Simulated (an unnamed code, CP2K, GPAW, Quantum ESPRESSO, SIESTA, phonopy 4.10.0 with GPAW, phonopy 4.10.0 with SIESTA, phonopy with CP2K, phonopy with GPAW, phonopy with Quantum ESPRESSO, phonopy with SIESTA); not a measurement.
# GeBr2 (P-3m1): modes at Γ in several programs, part 2 of 3

Wanted: relaxed cell and Γ modes of GeBr2 (P-3m1), from more than one program.

Quantum ESPRESSO 7.5; DFT LDA, plane waves, GBRV ultrasoft pseudopotentials (first level; the others are named where they enter).

So far, highest optical zone-centre mode (no LO-TO term) (cm⁻¹): step 5 (from forces to phonons, Quantum ESPRESSO LDA (own cell)) 220.

**8. Force constants by phonopy, SIESTA LDA DZP (own cell)**

Level of this step: DFT LDA, numerical atomic orbitals (DZP), PseudoDojo norm-conserving pseudopotentials converted to PSML (phonopy 4.10.0 with SIESTA).

phonons.py reads:

```python
import numpy as np
import phonopy

ph = phonopy.load('phonopy_disp.yaml', produce_fc=False, is_nac=False)
f = np.load('forces.npy')
ph.forces = f - f.mean(axis=1, keepdims=True)
ph.produce_force_constants()
ph.symmetrize_force_constants()
ph.run_qpoints([[0, 0, 0]])
print('THz', np.round(ph.qpoints.frequencies[0], 3))
ph.set_irreps([0, 0, 0], degeneracy_tolerance=0.05)
ph.show_irreps()
```

Run with:

```
> python phonons.py
```

What it wrote:

```text
THz [-0.    -0.     0.     2.792  2.792  3.234  3.234  3.976  6.775]

-------------------------------
  Irreducible representations
-------------------------------
q-point: [0. 0. 0.]
Point group: -3m
Point group at q-point: -3m

Original rotation matrices:

     1         2         3         4         5         6
 --------  --------  --------  --------  --------  --------
  1  0  0  -1  0  0   0 -1  0   0  1  0  -1  1  0   1 -1  0
  0  1  0   0 -1  0   1 -1  0  -1  1  0  -1  0  0   1  0  0
  0  0  1   0  0 -1   0  0  1   0  0 -1   0  0  1   0  0 -1

     7         8         9        10        11        12
 --------  --------  --------  --------  --------  --------
  0  1  0   0 -1  0   1 -1  0  -1  1  0  -1  0  0   1  0  0
  1  0  0  -1  0  0   0 -1  0   0  1  0  -1  1  0   1 -1  0
  0  0 -1   0  0  1   0  0 -1   0  0  1   0  0 -1   0  0  1

Transformation matrix:

 1.000  0.000  0.000
 0.000  1.000  0.000
 0.000  0.000  1.000

Rotation matrices after transformation matrix:

     E         i        C3        S6        C3        S6
 --------  --------  --------  --------  --------  --------
  1  0  0  -1  0  0   0 -1  0   0  1  0  -1  1  0   1 -1  0
  0  1  0   0 -1  0   1 -1  0  -1  1  0  -1  0  0   1  0  0
  0  0  1   0  0 -1   0  0  1   0  0 -1   0  0  1   0  0 -1

    C2'       sgd       C2'       sgd       C2'       sgd
 --------  --------  --------  --------  --------  --------
  0  1  0   0 -1  0   1 -1  0  -1  1  0  -1  0  0   1  0  0
  1  0  0  -1  0  0   0 -1  0   0  1  0  -1  1  0   1 -1  0
  0  0 -1   0  0  1   0  0 -1   0  0  1   0  0 -1   0  0  1

Character table:

  1 (   0.000): Not found. Try adjusting tolerance value in IRREPS.
    ( 3,   0.0) ( 3, 180.0) ( 0,   0.0) ( 0,   0.0) ( 0,   0.0) ( 0,   0.0)
    ( 1, 180.0) ( 1,   0.0) ( 1, 180.0) ( 1,   0.0) ( 1, 180.0) ( 1,   0.0)

  4 (   2.792): Eu
    ( 2,   0.0) ( 2, 180.0) ( 1, 180.0) ( 1,   0.0) ( 1, 180.0) ( 1,   0.0)
    ( 0,   0.0) ( 0,   0.0) ( 0,   0.0) ( 0,   0.0) ( 0,   0.0) ( 0,   0.0)

  6 (   3.234): Eg
    ( 2,   0.0) ( 2,   0.0) ( 1, 180.0) ( 1, 180.0) ( 1, 180.0) ( 1, 180.0)
    ( 0,   0.0) ( 0,   0.0) ( 0,   0.0) ( 0,   0.0) ( 0,   0.0) ( 0,   0.0)

  8 (   3.976): A1g
    ( 1,   0.0) ( 1,   0.0) ( 1,   0.0) ( 1,   0.0) ( 1,   0.0) ( 1,   0.0)
    ( 1,   0.0) ( 1,   0.0) ( 1,   0.0) ( 1,   0.0) ( 1,   0.0) ( 1,   0.0)

  9 (   6.775): A2u
    ( 1,   0.0) ( 1, 180.0) ( 1,   0.0) ( 1, 180.0) ( 1,   0.0) ( 1, 180.0)
    ( 1, 180.0) ( 1,   0.0) ( 1, 180.0) ( 1,   0.0) ( 1, 180.0) ( 1,   0.0)
```

Worked out from the results:

```
highest optical zone-centre mode (no LO-TO term) : 226.0 cm⁻¹
lowest optical zone-centre mode                  : 93.12 cm⁻¹
```

No LO-TO term; unit eigenvectors of the mass-weighted matrix. The modes at Γ (shares of kinetic energy by element, %):

| mode | frequency (cm⁻¹) | Ge % | Br % |
| --- | --- | --- | --- |
| 1 | 0.0 | 31 | 69 |
| 2 | 0.0 | 31 | 69 |
| 3 | 0.0 | 31 | 69 |
| 4 | 93.1 | 69 | 31 |
| 5 | 93.1 | 69 | 31 |
| 6 | 107.9 | 0 | 100 |
| 7 | 107.9 | 0 | 100 |
| 8 | 132.6 | 0 | 100 |
| 9 | 226.0 | 69 | 31 |

The highest optical mode goes from 220 cm⁻¹ in the first level to 226 cm⁻¹, in a cell 1.9 % larger.

**9. Side by side: Quantum ESPRESSO LDA GBRV ultrasoft 45 (own cell) and SIESTA LDA DZP (own cell)**

Modes are matched by rank at each shared wavevector, so modes of unlike symmetry can be paired where their order differs.

Numbers from this step:

```yaml
root_mean_square_difference: 6.58 cm⁻¹
largest_difference: 10.62 cm⁻¹
```

Mode numbers are those of the first run; the acoustic modes at Γ are left out. Frequencies side by side, by row:

| q (reciprocal lattice) | mode | Quantum ESPRESSO LDA GBRV ultrasoft 45 (own cell) (cm⁻¹) | SIESTA LDA DZP (own cell) (cm⁻¹) |
| --- | --- | --- | --- |
| 0 0 0 | 4 | 82.5 | 93.12 |
| 0 0 0 | 5 | 82.5 | 93.12 |
| 0 0 0 | 6 | 108.4 | 107.9 |
| 0 0 0 | 7 | 108.4 | 107.9 |
| 0 0 0 | 8 | 132.7 | 132.6 |
| 0 0 0 | 9 | 220.2 | 226 |

The largest difference on the solved modes is 10.6 cm⁻¹, 4.8 % of the first level's highest frequency, between 82 and 93 cm⁻¹ as paired by rank.

**10. Atoms to rest in the given cell, GPAW LDA dzp**

The cell is kept, and the atoms are brought to rest at this level, so that the force constants belong to its own geometry. Atomic orbitals (dzp) on a grid make a smaller and less complete basis than plane waves.

This step: DFT LDA, scalar-relativistic, numerical atomic orbitals (dzp), GPAW PAW setups (GPAW 26.7.0).

relax.py reads:

```python
import os
import numpy as np
from ase.io import read, write
from gpaw import GPAW, FermiDirac
from ase.constraints import FixSymmetry
from ase.optimize import BFGS

def calculator(label):
    return GPAW(mode='lcao', basis='dzp', h=0.14, xc='LDA', kpts={'size': (9, 9, 1), 'gamma': True},
                occupations=FermiDirac(0.01), convergence={'density': 1e-7}, maxiter=200, txt=label + '.txt')

atoms = read('POSCAR')
atoms.set_constraint(FixSymmetry(atoms, symprec=1e-3))
atoms.calc = calculator('relax')
opt = BFGS(atoms, trajectory='relax.traj')
if not opt.run(fmax=0.002, steps=80):
    raise RuntimeError('relaxation not converged')
print('cell', atoms.cell.cellpar().round(4), 'volume per atom', round(atoms.get_volume() / len(atoms), 4))
```

POSCAR reads:

```
Ge Br
 1.0000000000000000
     3.9099896949565593    0.0000000000000000    0.0000000000000000
    -1.9549948724782795    3.3861503899339915    0.0000000000000000
     0.0000000000000000    0.0000000000000000   20.0000000000000000
 Ge  Br 
   1   2
Direct
  0.0000000000000000  0.0000000000000000  0.5000000000000000
  0.3333333333333333  0.6666666666666666  0.5800198000000000
  0.6666666666666665  0.3333333333333333  0.4199802000000000
```

Run with:

```
> mpirun -n 2 gpaw python relax.py
```

What it wrote:

```text
[clock times left out]
Step          Energy          fmax
BFGS:    0      -10.388029        0.084211
BFGS:    1      -10.388221        0.075983
BFGS:    2      -10.389091        0.003507
BFGS:    3      -10.389093        0.000158
cell [  3.91   3.91  20.    90.    90.   120.  ] volume per atom 88.2654
cell [  3.91   3.91  20.    90.    90.   120.  ] volume per atom 88.2654
```

The steps of the relaxation:

| step | energy less that of the first step (eV) | largest force (eV/Å) |
| --- | --- | --- |
| 1 | 0.0000 | 0.0842 |
| 2 | -0.0002 | 0.0760 |
| 3 | -0.0011 | 0.0035 |
| 4 | -0.0011 | 0.0002 |

The atoms that moved most (Å):

| atom | dx | dy | dz | length |
| --- | --- | --- | --- | --- |
| Br3 | 0.000 | 0.000 | -0.013 | 0.013 |
| Br2 | 0.000 | 0.000 | 0.013 | 0.013 |

The relaxed structure:

```cif
data_structure
_symmetry_space_group_name_H-M 'P 1'
_symmetry_Int_Tables_number 1
_cell_length_a 3.9100
_cell_length_b 3.9100
_cell_length_c 20.0000
_cell_angle_alpha 90.000
_cell_angle_beta 90.000
_cell_angle_gamma 120.000
_cell_volume 264.80
loop_
_atom_site_label
_atom_site_type_symbol
_atom_site_fract_x
_atom_site_fract_y
_atom_site_fract_z
_atom_site_occupancy
Ge1 Ge 0.00000 0.00000 0.50000 1
Br2 Br 0.33333 0.66667 0.58066 1
Br3 Br 0.66667 0.33333 0.41934 1
```

Worked out from the results:

```
area per atom : 4.413 Å²
```

The free energy falls by 0.4 meV an atom, and the optimiser's largest gradient ends at 1.6e-4 eV/Å.

**11. Displaced cells, GPAW LDA dzp**

In this tall cell the chosen directions point almost along c, so the in-plane shifts are only some thousandths of an Å and the in-plane and shear modes carry more noise.

forces.py reads:

```python
import os
import numpy as np
from ase.io import read, write
from gpaw import GPAW, FermiDirac
from glob import glob
from ase.parallel import parprint, world

def calculator(label):
    return GPAW(mode='lcao', basis='dzp', h=0.14, xc='LDA', kpts={'size': (9, 9, 1), 'gamma': True},
                occupations=FermiDirac(0.01), convergence={'density': 1e-7}, maxiter=200, txt=label + '.txt')

forces = []
for name in sorted(glob('POSCAR-*')):
    atoms = read(name, format='vasp')
    atoms.calc = calculator(name.replace('POSCAR', 'disp'))
    forces.append(atoms.get_forces())
    parprint(name, 'energy', round(atoms.get_potential_energy(), 6), 'eV  largest force', round(float(abs(forces[-1]).max()), 5), 'eV/A', flush=True)
if world.rank == 0:
    np.save('forces.npy', np.array(forces))
```

POSCAR reads:

```
Ge Br
 1.0000000000000000
     3.9099896949565589    0.0000000000000000    0.0000000000000000
    -1.9549948224782792    3.3861504188015044    0.0000000000000000
     0.0000000000000000    0.0000000000000000   20.0000000000000000
 Ge  Br 
   1   2
Direct
  0.0000000000000000  0.0000000000000000  0.5000000000000000
  0.3333333333333333  0.6666666666666665  0.5806623000000001
  0.6666666666666666  0.3333333333333333  0.4193377000000000
```

displace.py reads:

```python
import phonopy
from phonopy.interface.calculator import read_crystal_structure, write_supercells_with_displacements

cell, info = read_crystal_structure('POSCAR', interface_mode='vasp')
ph = phonopy.Phonopy(cell, supercell_matrix=[1, 1, 1], primitive_matrix='P')
ph.generate_displacements(distance=0.01)
write_supercells_with_displacements('vasp', ph.supercell, ph.supercells_with_displacements)
ph.save('phonopy_disp.yaml')
print(len(ph.supercells_with_displacements), 'displaced supercells of', len(ph.supercell), 'atoms')
```

Run with:

```
> python displace.py
> mpirun -n 2 gpaw python forces.py
```

What it wrote:

```text
POSCAR-001 energy -10.388593 eV  largest force 0.10058 eV/A
POSCAR-002 energy -10.388827 eV  largest force 0.05071 eV/A
POSCAR-003 energy -10.388795 eV  largest force 0.06016 eV/A
```

Numbers from this step:

```yaml
net_force_left_over_by_displaced_cell: 0.00429, 0.00161, 0.00848 eV/Å
```

The largest force components lie between 0.051 and 0.10 eV/Å. The forces don't sum to zero: up to 0.0085 eV/Å is left over, a ripple of the grid that the frequencies inherit.

**12. From forces to phonons, GPAW LDA dzp**

phonons.py is that of step 8.

Run with:

```
> python phonons.py
```

What it wrote:

```text
THz [-0.     0.     0.     2.319  2.319  3.123  3.123  4.273  7.03 ]

-------------------------------
  Irreducible representations
-------------------------------
q-point: [0. 0. 0.]
Point group: -3m
Point group at q-point: -3m

Original rotation matrices:

     1         2         3         4         5         6
 --------  --------  --------  --------  --------  --------
  1  0  0  -1  0  0   0 -1  0   0  1  0  -1  1  0   1 -1  0
  0  1  0   0 -1  0   1 -1  0  -1  1  0  -1  0  0   1  0  0
  0  0  1   0  0 -1   0  0  1   0  0 -1   0  0  1   0  0 -1

     7         8         9        10        11        12
 --------  --------  --------  --------  --------  --------
[...]
Transformation matrix:

 1.000 -0.000  0.000
 0.000  1.000  0.000
 0.000  0.000  1.000

Rotation matrices after transformation matrix:

     E         i        C3        S6        C3        S6
 --------  --------  --------  --------  --------  --------
[...]
C2'       sgd       C2'       sgd       C2'       sgd
 --------  --------  --------  --------  --------  --------
[...]
1  0  0  -1  0  0   0 -1  0   0  1  0  -1  1  0   1 -1  0
  0  0 -1   0  0  1   0  0 -1   0  0  1   0  0 -1   0  0  1

Character table:

  1 (  -0.000): Not found. Try adjusting tolerance value in IRREPS.
    ( 3,   0.0) ( 3, 180.0) ( 0,   0.0) ( 0,   0.0) ( 0,   0.0) ( 0,   0.0)
    ( 1, 180.0) ( 1,   0.0) ( 1, 180.0) ( 1,   0.0) ( 1, 180.0) ( 1,   0.0)

  4 (   2.319): Eu
    ( 2,   0.0) ( 2, 180.0) ( 1, 180.0) ( 1,   0.0) ( 1, 180.0) ( 1,   0.0)
[...]
6 (   3.123): Eg
[...]
8 (   4.273): A1g
[...]
9 (   7.030): A2u
    ( 1,   0.0) ( 1, 180.0) ( 1,   0.0) ( 1, 180.0) ( 1,   0.0) ( 1, 180.0)
    ( 1, 180.0) ( 1,   0.0) ( 1, 180.0) ( 1,   0.0) ( 1, 180.0) ( 1,   0.0)
```

Worked out from the results:

```yaml
highest_optical_zone_centre_mode_no_lo_to_term: 234.5 cm⁻¹
lowest_optical_zone_centre_mode: 77.34 cm⁻¹
```

No LO-TO term; unit eigenvectors of the mass-weighted matrix. The modes at Γ (shares of kinetic energy by element, %):

| mode | frequency (cm⁻¹) | Ge % | Br % |
| --- | --- | --- | --- |
| 1 | 0.0 | 31 | 69 |
| 2 | 0.0 | 31 | 69 |
| 3 | 0.0 | 31 | 69 |
| 4 | 77.3 | 69 | 31 |
| 5 | 77.3 | 69 | 31 |
| 6 | 104.2 | 0 | 100 |
| 7 | 104.2 | 0 | 100 |
| 8 | 142.5 | 0 | 100 |
| 9 | 234.5 | 69 | 31 |

Displacements in mode 4 (77.3 cm⁻¹), the largest set to 1:
```
Ge1 -0.18  1.00  0.00
Br2  0.08 -0.45  0.00
Br3  0.08 -0.45  0.00
```

Displacements in mode 6 (104.2 cm⁻¹), the largest set to 1:
```
Ge1  0.00  0.00  0.00
Br2 -0.18  1.00  0.00
Br3  0.18 -1.00  0.00
```

The highest optical mode goes from 220 cm⁻¹ in the first level to 234 cm⁻¹ in the same cell.

**13. Side by side: Quantum ESPRESSO LDA GBRV ultrasoft 45 (own cell) and GPAW LDA dzp**

Modes are paired by rank here, not by symmetry.

Worked out from the results:

| Property | Result |
| --- | --- |
| root-mean-square difference | 8.09 cm⁻¹ |
| largest difference | 14.33 cm⁻¹ |

Mode numbers are those of the first run; the acoustic modes at Γ are left out. Frequencies side by side, by row:

| q (reciprocal lattice) | mode | Quantum ESPRESSO LDA GBRV ultrasoft 45 (own cell) (cm⁻¹) | GPAW LDA dzp (cm⁻¹) |
| --- | --- | --- | --- |
| 0 0 0 | 4 | 82.5 | 77.34 |
| 0 0 0 | 5 | 82.5 | 77.34 |
| 0 0 0 | 6 | 108.4 | 104.2 |
| 0 0 0 | 7 | 108.4 | 104.2 |
| 0 0 0 | 8 | 132.7 | 142.5 |
| 0 0 0 | 9 | 220.2 | 234.5 |

The largest difference on the solved modes is 14.3 cm⁻¹, 6.5 % of the first level's highest frequency, between 220 and 234 cm⁻¹ as paired by rank.

**14. Atoms to rest in the given cell, CP2K GFN1-xTB**

The cell is kept, and the atoms are brought to rest at this level, so that the force constants belong to its own geometry. Extended tight binding keeps a minimal basis and fitted matrix elements, to save cost against DFT; its parameters were fitted to molecules.

This step: GFN1-xTB tight binding, periodic (CP2K 2026.2).

relax.py reads:

```python
import os
import numpy as np
from ase.io import read, write
from ase.calculators.cp2k import CP2K
from ase.constraints import FixSymmetry
from ase.optimize import BFGS

INP = '''&FORCE_EVAL
 &DFT
  &QS
   METHOD xTB
   EPS_DEFAULT 1E-12
   &XTB
    GFN_TYPE 1
    DO_EWALD T
    CHECK_ATOMIC_CHARGES F
   &END
  &END
  &POISSON
   &EWALD
    EWALD_TYPE SPME
    ALPHA 1.0
    GMAX 75
   &END
  &END
  &KPOINTS
   SCHEME MONKHORST-PACK 9 9 1
   GAMMA_CENTERED T
  &END
  &SCF
   EPS_SCF 1E-6
   SCF_GUESS ATOMIC
   ADDED_MOS 8
   &DIAGONALIZATION
   &END
   &MIXING
    METHOD BROYDEN_MIXING
    ALPHA 0.2
    NBUFFER 10
   &END
   &SMEAR
    METHOD FERMI_DIRAC
    ELECTRONIC_TEMPERATURE 300
   &END
  &END
 &END
&END'''

def calculator(label):
    return CP2K(command='mpirun -n 2 cp2k.psmp -s', label=label, xc=None, basis_set=None, basis_set_file=None, potential_file=None,
                pseudo_potential=None, cutoff=None, max_scf=200, poisson_solver=None, stress_tensor=False, print_level='MEDIUM', inp=INP)

atoms = read('POSCAR')
atoms.set_constraint(FixSymmetry(atoms, symprec=1e-3))
atoms.calc = calculator('relax')
opt = BFGS(atoms, trajectory='relax.traj')
if not opt.run(fmax=0.002, steps=80):
    raise RuntimeError('relaxation not converged')
print('cell', atoms.cell.cellpar().round(4), 'volume per atom', round(atoms.get_volume() / len(atoms), 4))
```

POSCAR reads:

```
Ge Br
 1.0000000000000000
     3.9099896949565593    0.0000000000000000    0.0000000000000000
    -1.9549948724782795    3.3861503899339915    0.0000000000000000
     0.0000000000000000    0.0000000000000000   20.0000000000000000
 Ge  Br 
   1   2
Direct
  0.0000000000000000  0.0000000000000000  0.5000000000000000
  0.3333333333333333  0.6666666666666666  0.5800198000000000
  0.6666666666666665  0.3333333333333333  0.4199802000000000
```

Run with:

```
> python relax.py
```

What it wrote:

```text
[clock times left out]
Step          Energy          fmax
BFGS:    0     -258.531156        0.361667
BFGS:    1     -258.534741        0.332540
BFGS:    2     -258.554805        0.011045
BFGS:    3     -258.554811        0.000377
cell [  3.91   3.91  20.    90.    90.   120.  ] volume per atom 88.2654
```

Relaxation path:

| step | energy less that of the first step (eV) | largest force (eV/Å) |
| --- | --- | --- |
| 1 | 0.0000 | 0.3617 |
| 2 | -0.0036 | 0.3325 |
| 3 | -0.0236 | 0.0110 |
| 4 | -0.0237 | 0.0004 |

The atoms that moved most (Å):

| atom | dx | dy | dz | length |
| --- | --- | --- | --- | --- |
| Br2 | 0.000 | 0.000 | 0.066 | 0.066 |
| Br3 | 0.000 | 0.000 | -0.066 | 0.066 |

Final coordinates:

```xyz
3
Lattice="3.9100 0.0000 0.0000 -1.9550 3.3862 0.0000 0.0000 0.0000 20.0000" Properties=species:S:1:pos:R:3
Ge    0.0000    0.0000   10.0000
Br    0.0000    2.2574   11.6666
Br    1.9550    1.1287    8.3334
```

The free energy falls by 7.9 meV an atom, and the optimiser's largest gradient ends at 3.8e-4 eV/Å.

**15. Displaced cells, CP2K GFN1-xTB**

In this tall cell the chosen directions point almost along c, so the in-plane shifts are only some thousandths of an Å and the in-plane and shear modes carry more noise.

forces.py reads:

```python
import os
import numpy as np
from ase.io import read, write
from ase.calculators.cp2k import CP2K
from glob import glob

INP = '''&FORCE_EVAL
 &DFT
  &QS
   METHOD xTB
   EPS_DEFAULT 1E-12
   &XTB
    GFN_TYPE 1
    DO_EWALD T
    CHECK_ATOMIC_CHARGES F
   &END
  &END
  &POISSON
   &EWALD
    EWALD_TYPE SPME
    ALPHA 1.0
    GMAX 75
   &END
  &END
  &KPOINTS
   SCHEME MONKHORST-PACK 9 9 1
   GAMMA_CENTERED T
  &END
  &SCF
   EPS_SCF 1E-6
   SCF_GUESS ATOMIC
   ADDED_MOS 8
   &DIAGONALIZATION
   &END
   &MIXING
    METHOD BROYDEN_MIXING
    ALPHA 0.2
    NBUFFER 10
   &END
   &SMEAR
    METHOD FERMI_DIRAC
    ELECTRONIC_TEMPERATURE 300
   &END
  &END
 &END
&END'''

def calculator(label):
    return CP2K(command='mpirun -n 2 cp2k.psmp -s', label=label, xc=None, basis_set=None, basis_set_file=None, potential_file=None,
                pseudo_potential=None, cutoff=None, max_scf=200, poisson_solver=None, stress_tensor=False, print_level='MEDIUM', inp=INP)

forces = []
for name in sorted(glob('POSCAR-*')):
    atoms = read(name, format='vasp')
    atoms.calc = calculator(name.replace('POSCAR', 'disp'))
    forces.append(atoms.get_forces())
    print(name, 'energy', round(atoms.get_potential_energy(), 6), 'eV  largest force', round(float(abs(forces[-1]).max()), 5), 'eV/A', flush=True)
    atoms.calc.close()
np.save('forces.npy', np.array(forces))
```

POSCAR reads:

```
Ge Br
 1.0000000000000000
     3.9099896949565589    0.0000000000000000    0.0000000000000000
    -1.9549948224782792    3.3861504188015044    0.0000000000000000
     0.0000000000000000    0.0000000000000000   20.0000000000000000
 Ge  Br 
   1   2
Direct
  0.0000000000000000  0.0000000000000000  0.5000000000000000
  0.3333333333333333  0.6666666666666665  0.5833288000000000
  0.6666666666666666  0.3333333333333333  0.4166712000000001
```

displace.py, as its differences from that of step 11:

```diff
@@ -5,3 +5,3 @@
 ph = phonopy.Phonopy(cell, supercell_matrix=[1, 1, 1], primitive_matrix='P')
-ph.generate_displacements(distance=0.01)
+ph.generate_displacements(distance=0.03)
 write_supercells_with_displacements('vasp', ph.supercell, ph.supercells_with_displacements)
```

Run with:

```
> python displace.py
> python forces.py
```

What it wrote:

```text
POSCAR-001 energy -258.552671 eV  largest force 0.15117 eV/A
POSCAR-002 energy -258.553148 eV  largest force 0.11322 eV/A
POSCAR-003 energy -258.553094 eV  largest force 0.1171 eV/A
```

Worked out from the results:

* net force left over, by displaced cell: 0, 0, 0 eV/Å

The largest force components lie between 0.11 and 0.15 eV/Å.

(Part 2 of 3 ends here.)

[Host names and launcher messages were left out of these logs when they were recorded.]

[Logs are printed without paths, hosts, clocks, repeated set-up lines and the standing remarks that a program may print on its own settings, such as how far it seeks lower states.]

[Hosts, paths, dates, database ids (printed as entryN), source tags and the programs' standing remarks are cut or masked in the printed files.]
